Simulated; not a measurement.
# SnS2/MgBr2: band offsets and transmission through a thin layer, part 4 of 4

Is the second crystal in SnS2/MgBr2 a barrier for electrons, for holes, or both? The lead is SnS2 1T layers and the layer set into it MgBr2 1T layers, on a common net of side 3.68 Å (+0.0 % and -3.9 % against typed lattice constants near PBE's). Layer spacings come from each crystal relaxed along the normal on that net, and the joins take the mean spacing. The first steps treat the bulk crystals alone.

PBE+D3(BJ) DFT, plane waves, PAW files (the session's first sound run).

So far. Step 10 (Aligning the bands): The valence offset is -0.70 eV. Inside the windows the averaged potential varies by 6.0e-4 eV at most, within the program's limit of 0.03 eV. By hand: the valence edge lies +1.356 eV from the mean potential in the first crystal and +1.639 eV in the second, and the means differ by -0.981 eV across the join, so the offset is (+1.639) − (+1.356) + (-0.981) = -0.697 eV. Step 12 (Relaxation): The largest force component on a free atom ends at 0.029 eV/Å.

### Step 13. T(E) with relaxed joins, stack SnS2 12 / MgBr2 9, barrier thickness 19 Å

This step: PBE DFT, plane waves, PAW files; ballistic transmission by layer matching, the first crystal as both leads.

T(E) again on the relaxed positions.

input.yaml reads:

```yaml
crystal:
  lattice:
    - [3.68, 0.0, 0.0]
    - [-1.84, 3.1869734859, 0.0]
    - [0.0, 0.0, 42.3940549267]
  atoms:
    - { symbol: S, position: [0.3333333333, 0.6666666667, 0.0] }
    - { symbol: Sn, position: [0.0, 0.0, 0.0347810499] }
    - { symbol: S, position: [0.6666666667, 0.3333333333, 0.0695620998] }
    - { symbol: S, position: [0.3333333333, 0.6666666667, 0.1366195404] }
    - { symbol: Sn, position: [0.0, 0.0, 0.1714005903] }
    - { symbol: S, position: [0.6666666667, 0.3333333333, 0.2061816403] }
    - { symbol: S, position: [0.3333333333, 0.6666666667, 0.2732390808] }
    - { symbol: Sn, position: [0.0, 0.0, 0.3080201308] }
    - { symbol: S, position: [0.6666666667, 0.3333333333, 0.3428011807] }
    - { symbol: S, position: [0.3333333333, 0.6666666667, 0.4098586213] }
    - { symbol: Sn, position: [0.0, 0.0, 0.4446396712] }
    - { symbol: S, position: [0.6666666667, 0.3333333333, 0.4794207211] }
    - { symbol: Br, position: [0.3333333333, 0.6666666667, 0.5517100059] }
    - { symbol: Mg, position: [0.0, 0.0, 0.5885364144] }
    - { symbol: Br, position: [0.6666666667, 0.3333333333, 0.625362823] }
    - { symbol: Br, position: [0.3333333333, 0.6666666667, 0.702883952] }
    - { symbol: Mg, position: [0.0, 0.0, 0.7397103605] }
    - { symbol: Br, position: [0.6666666667, 0.3333333333, 0.7765367691] }
    - { symbol: Br, position: [0.3333333333, 0.6666666667, 0.8540578981] }
    - { symbol: Mg, position: [0.0, 0.0, 0.8908843067] }
    - { symbol: Br, position: [0.6666666667, 0.3333333333, 0.9277107152] }
kpoints:
  mp_grid: { grid: [8, 8, 1] }
scf:
  occupations: { method: fermi_dirac, width: 0.02585 }
  max_iter: 120
hamiltonian:
  xc: pbe
output:
  eigenvalues: true
  dos: null
  transmission:
    leads: [[4, 7]]
    kpoints: [[0.0, 0.0], [0.0, 0.4479]]
    e_range: [-2.1, 2.6]
    de: 0.06
  write_potential: true
  write_density: true
  volumetric_format: npy
checkpoint:
  write: relaxed.run
  compress: false
  write_wavefunctions: false
```

Launch:

```bash
dft run input.yaml --threads 4 --pin off --max-ram 10240MiB --backend cpu --events-out ev --progress --plain --runs-dir out
```

Numbers of over 12 decimals in the logs are rounded to 6 here.

Output:

```text
[...]
Crystal: 21 atoms, lattice volume = 497.200 Å³
Basis set: ecut = 420 eV, 9705 PW (Γ)
Bands: 109, of which v1, the nominal top of the filled ones, is band 88 counted from 1 (87 counted from 0)
Symmetry: 12 space group operations
[...]
k-points: 10 of 64
[...]
SCF iter   1: F=—  HF=-53801.298245 eV  |F-HF|=—  |Δ(HF+E_count)|=         —  Δρ=9.96e-4  dr2=3.66e-2  ethr=1.77e-3  ⟨swp⟩=8.2  Hψ=4846  notcnv=0  defer=45
[...]
SCF iter   9: F=-53801.288520 eV  HF=-53801.288520 eV  |F-HF|=3.38e-9  |Δ(HF+E_count)|=   8.86e-8  Δρ=1.85e-6  dr2=4.52e-8  ethr=5.68e-11  ⟨swp⟩=9.7  Hψ=5153  notcnv=0
SCF 1 converged in 9 iterations: F = -53801.288520 eV  dr2 = 4.52e-8
[...]
transmission: 16 of 126 steps passed
transmission: 32 of 126 steps passed
[...]
transmission: 126 of 126 steps passed
SCF converged after 9 iterations
Free energy (F): -53801.288520 eV
[...]
Internal energy: -53801.288520 eV  (E = F + TS)
E sigma→0 (E₀):  -53801.288520 eV
Fermi energy:    6.067736 eV
[...]
--- Band table (eV; the first three rows and the last of 10) ---
  k-point 0: bands = [... 84 lower, 5.0569, 5.0912, 5.0912, 5.3061, 7.2523, 7.5933, 7.9633, 8.2446, ... 17 higher]
  k-point 1: bands = [... 84 lower, 5.0934, 5.1614, 5.2095, 5.3547, 7.9415, 8.0280, 8.1354, 8.2328, ... 17 higher]
  k-point 2: bands = [... 84 lower, 5.0166, 5.1174, 5.1914, 5.2351, 7.4475, 7.6217, 7.8266, 7.9843, ... 17 higher]
  k-point 9: bands = [... 84 lower, 4.6746, 4.7881, 4.9440, 5.0482, 7.3958, 7.6167, 7.8865, 8.1047, ... 17 higher]
--- Transmission ---
  basis      : 109 plane waves across, 63 finite elements along
  points     : 2, as listed
[...]
channels       : 0.000000e0 a spin
[...]
slowest decay  : 0.1272 /Å at (0.0000, 0.0000)
  junction   : crystal 0 to crystal 0, 10.16 to 46.76 Å
    transmission   : 0.000000e0 a spin
[...]
```

Run time: 7.7 s. Hardware: 4 threads of AMD EPYC 9R45, shared host; peak memory 1.6 GiB; 29 s of CPU time.

This step gave:

```yaml
free_energy: -53801.2885 eV
fermi_energy: 6.068 eV
```

One spin. Transmission, mean over the listed wavevectors against energy, zero at the Fermi level:

```csv
energy (eV),"transmission, mean over the listed wavevectors"
-2.10,0.310
-1.98,0.417
-1.92,0.486
-1.86,0.484
-1.74,0.214
-1.62,0.0674
-1.44,0.0171
-1.32,0.00724
-1.20,0.00358
-1.08,0.00187
-0.96,9.9e-4
-0.84,5.0e-4
-0.72,2.1e-4
-0.60,2.4e-5
-0.48,0
-0.30,0
-0.18,0
-0.06,0
0.00,0
0.06,0
0.18,0
0.30,0
0.42,0
0.54,0
0.66,9.5e-8
0.78,1.3e-7
0.96,5.5e-8
1.08,8.6e-6
1.20,2.7e-5
1.32,3.6e-5
1.44,4.1e-5
1.56,4.3e-5
1.68,4.3e-5
1.80,4.1e-5
1.92,3.7e-5
2.10,2.6e-5
2.22,1.1e-5
2.34,0
2.46,0
2.58,0
```

At the listed wavevectors the lead's channels close after -0.60 eV and open again at +0.66 eV (grid energies). At +0.86 eV, 0.2 eV over the upper of these grid energies, the mean transmission is 1.2e-7, and at -0.80 eV it is 3.9e-4. In the worse lead the potential repeats within 31 meV, which the program flags as too much for a lead, so the lead is short or a field runs through it.

### Step 14. Band offsets on the relaxed joins

This step: Band offsets by the line-up of averaged potentials, PBE DFT, plane waves, PAW files.

The spacings at the joins set the interface dipole, so the alignment is repeated on the relaxed stack.

align.yaml reads:

```yaml
offset:
  left: { bulk: { run: SnS2.run }, window: [6.348, 14.145], period: 5.7919 }
  right:
    bulk: { run: MgBr2.run }
    window: [28.085, 34.494]
    period: 6.4089
  interface: { run: relaxed.run, axis: 3 }
```

Launch:

```bash
dft align-bands align.yaml -- --threads 4 --pin off
```

Output:

```text
valence offset -0.697 eV, conduction offset +2.689 eV (right less left)
[...]
line-up -0.9809 eV
```

The job ended after 0.06 s (4 threads).

The valence offset is -0.70 eV. Inside the windows the averaged potential varies by 6.0e-4 eV at most, within the program's limit of 0.03 eV. By hand: the valence edge lies +1.356 eV from the mean potential in the first crystal and +1.639 eV in the second, and the means differ by -0.981 eV across the join, so the offset is (+1.639) − (+1.356) + (-0.981) = -0.697 eV.

### Step 15. The same cell, other settings: output.transmission.temperature = 200.0

This step: PBE DFT, plane waves, PAW files; ballistic transmission by layer matching, the first crystal as both leads; changed: output.transmission.temperature = 200.0.

System of this step: SnS2 (12) / MgBr2 (3). The cell holds 15 atoms: 8 S, 4 Sn, 2 Br and 1 Mg. Its edges and angles: a = 3.680 Å, b = 3.680 Å, c = 29.576 Å, α = 90.0°, β = 90.0°, γ = 120.0°. Regions: 0: SnS2, 12 atoms (8 S and 4 Sn); 1: MgBr2, 3 atoms (2 Br and 1 Mg). The structure's axis is c.

This run repeats an earlier one, its twin (the barrier run, SnS2 12 / MgBr2 3), with one setting changed (output.transmission.temperature; files written aside). It is meant to test how the leads' temperature enters. Where the input is shown as a difference, that is against the step before, not the twin.

input.yaml reads:

```yaml
crystal:
  lattice:
    - [3.68, 0.0, 0.0]
    - [-1.84, 3.1869734859, 0.0]
    - [0.0, 0.0, 29.5763017769]
  atoms:
    - { symbol: S, position: [0.3333333333, 0.6666666667, 0.0] }
    - { symbol: Sn, position: [0.0, 0.0, 0.0498544325] }
    - { symbol: S, position: [0.6666666667, 0.3333333333, 0.099708865] }
    - { symbol: S, position: [0.3333333333, 0.6666666667, 0.1958276036] }
    - { symbol: Sn, position: [0.0, 0.0, 0.2456820361] }
    - { symbol: S, position: [0.6666666667, 0.3333333333, 0.2955364686] }
    - { symbol: S, position: [0.3333333333, 0.6666666667, 0.3916552072] }
    - { symbol: Sn, position: [0.0, 0.0, 0.4415096397] }
    - { symbol: S, position: [0.6666666667, 0.3333333333, 0.4913640722] }
    - { symbol: S, position: [0.3333333333, 0.6666666667, 0.5874828108] }
    - { symbol: Sn, position: [0.0, 0.0, 0.6373372433] }
    - { symbol: S, position: [0.6666666667, 0.3333333333, 0.6871916758] }
    - { symbol: Br, position: [0.3333333333, 0.6666666667, 0.7908096309] }
    - { symbol: Mg, position: [0.0, 0.0, 0.8435958379] }
    - { symbol: Br, position: [0.6666666667, 0.3333333333, 0.8963820449] }
kpoints:
  mp_grid: { grid: [8, 8, 1] }
scf:
  occupations: { method: fermi_dirac, width: 0.02585 }
  max_iter: 120
hamiltonian:
  xc: pbe
output:
  eigenvalues: true
  transmission:
    leads: [[4, 7]]
    kpoints: [[0.0, 0.0], [0.0, 0.4479]]
    e_range: [-2.1, 2.6]
    de: 0.06
    temperature: 200.0
  write_potential: true
  write_density: true
  volumetric_format: npy
```

Launch:

```bash
dft run input.yaml --threads 4 --pin off --max-ram 10240MiB --backend cpu --events-out ev --progress --plain --runs-dir out
```

Output:

```text
[...]
Crystal: 15 atoms, lattice volume = 346.873 Å³
Basis set: ecut = 420 eV, 6771 PW (Γ)
Bands: 79, of which v1, the nominal top of the filled ones, is band 64 counted from 1 (63 counted from 0)
Symmetry: 12 space group operations
[...]
k-points: 10 of 64
[...]
SCF iter   1: F=—  HF=-38812.201682 eV  |F-HF|=—  |Δ(HF+E_count)|=         —  Δρ=1.11e-3  dr2=8.90e-3  ethr=1.77e-3  ⟨swp⟩=7.6  Hψ=3403  notcnv=0  defer=10
[...]
SCF iter   8: F=-38812.201497 eV  HF=-38812.201497 eV  |F-HF|=8.72e-9  |Δ(HF+E_count)|=   4.14e-7  Δρ=3.26e-6  dr2=6.07e-8  ethr=7.81e-11  ⟨swp⟩=8.7  Hψ=3516  notcnv=0
SCF 1 converged in 8 iterations: F = -38812.201497 eV  dr2 = 6.07e-8
[...]
transmission: 16 of 82 steps passed
transmission: 24 of 82 steps passed
[...]
transmission: 82 of 82 steps passed
SCF converged after 8 iterations
Free energy (F): -38812.201497 eV
[...]
Internal energy: -38812.201497 eV  (E = F + TS)
E sigma→0 (E₀):  -38812.201497 eV
Fermi energy:    6.691202 eV
[...]
--- Band table (eV; the first three rows and the last of 10) ---
  k-point 0: bands = [... 60 lower, 5.6721, 5.7077, 5.7077, 5.9643, 7.8457, 8.2493, 8.5554, 8.8707, ... 11 higher]
  k-point 1: bands = [... 60 lower, 5.7090, 5.7781, 5.8256, 5.9825, 8.5562, 8.6426, 8.7575, 8.8467, ... 11 higher]
  k-point 2: bands = [... 60 lower, 5.6412, 5.7340, 5.8075, 5.8474, 8.0656, 8.2333, 8.4471, 8.5992, ... 11 higher]
  k-point 9: bands = [... 60 lower, 5.2849, 5.3961, 5.5671, 5.6640, 8.0100, 8.2384, 8.4969, 8.7232, ... 11 higher]
--- Transmission ---
  basis      : 109 plane waves across, 41 finite elements along
  points     : 2, as listed
[...]
channels       : 0.000000e0 a spin
[...]
slowest decay  : 0.1276 /Å at (0.0000, 0.0000)
  junction   : crystal 0 to crystal 0, 10.16 to 33.95 Å
    transmission   : 0.000000e0 a spin
[...]
```

The job ended after 4.6 s (4 threads; peak memory 1 GiB; 17 s of CPU time).

This step gave:

```yaml
free_energy: -38812.2015 eV
fermi_energy: 6.691 eV
```

One spin. Transmission, mean over the listed wavevectors against energy, zero at the Fermi level:

```csv
energy (eV),"transmission, mean over the listed wavevectors"
-2.10,0.282
-1.92,0.272
-1.80,0.262
-1.62,0.244
-1.44,0.566
-1.32,0.262
-1.14,0.178
-0.96,0.137
-0.78,0.0862
-0.66,0.0384
-0.48,0
-0.30,0
-0.18,0
0.00,0
0.18,0
0.30,0
0.48,0
0.66,0.0260
0.78,0.100
0.96,0.00132
1.14,0.0312
1.26,0.0462
1.44,0.0510
1.62,0.0465
1.80,0.0375
1.92,0.0298
2.10,0.0161
2.28,0
2.40,0
2.58,0
```

The temperature enters the conductance and not T(E) itself. No conductance was computed here for it to change.

### Step 16. What came out

| Item | Value |
| --- | --- |
| valence-band offset (barrier less lead) | -0.697 eV |
| conduction-band offset (barrier less lead) | 2.69 eV |
| valence-band offset, relaxed joins | -0.697 eV |
| conduction-band offset, relaxed joins | 2.69 eV |

On joins as laid the valence offset is -0.70 eV and the conduction offset +2.69 eV. The second crystal's gap straddles the lead's (type I), so it is a barrier for electrons and for holes. The offsets join the lowest edges, whatever their valley, so carriers of one wavevector can meet a higher barrier. On relaxed joins the offsets are -0.70 and +2.69 eV, of the same type. A semilocal functional narrows gaps, and that error enters the offsets. The transmission is the mean over the listed wavevectors alone, without spin-orbit coupling.

[Logs are printed without paths, hosts, clocks, repeated set-up lines and the standing remarks that a program may print on its own settings, such as how far it seeks lower states.]

[Hosts, paths, dates, database ids (printed as entryN), source tags and the programs' standing remarks are cut or masked in the printed files.]
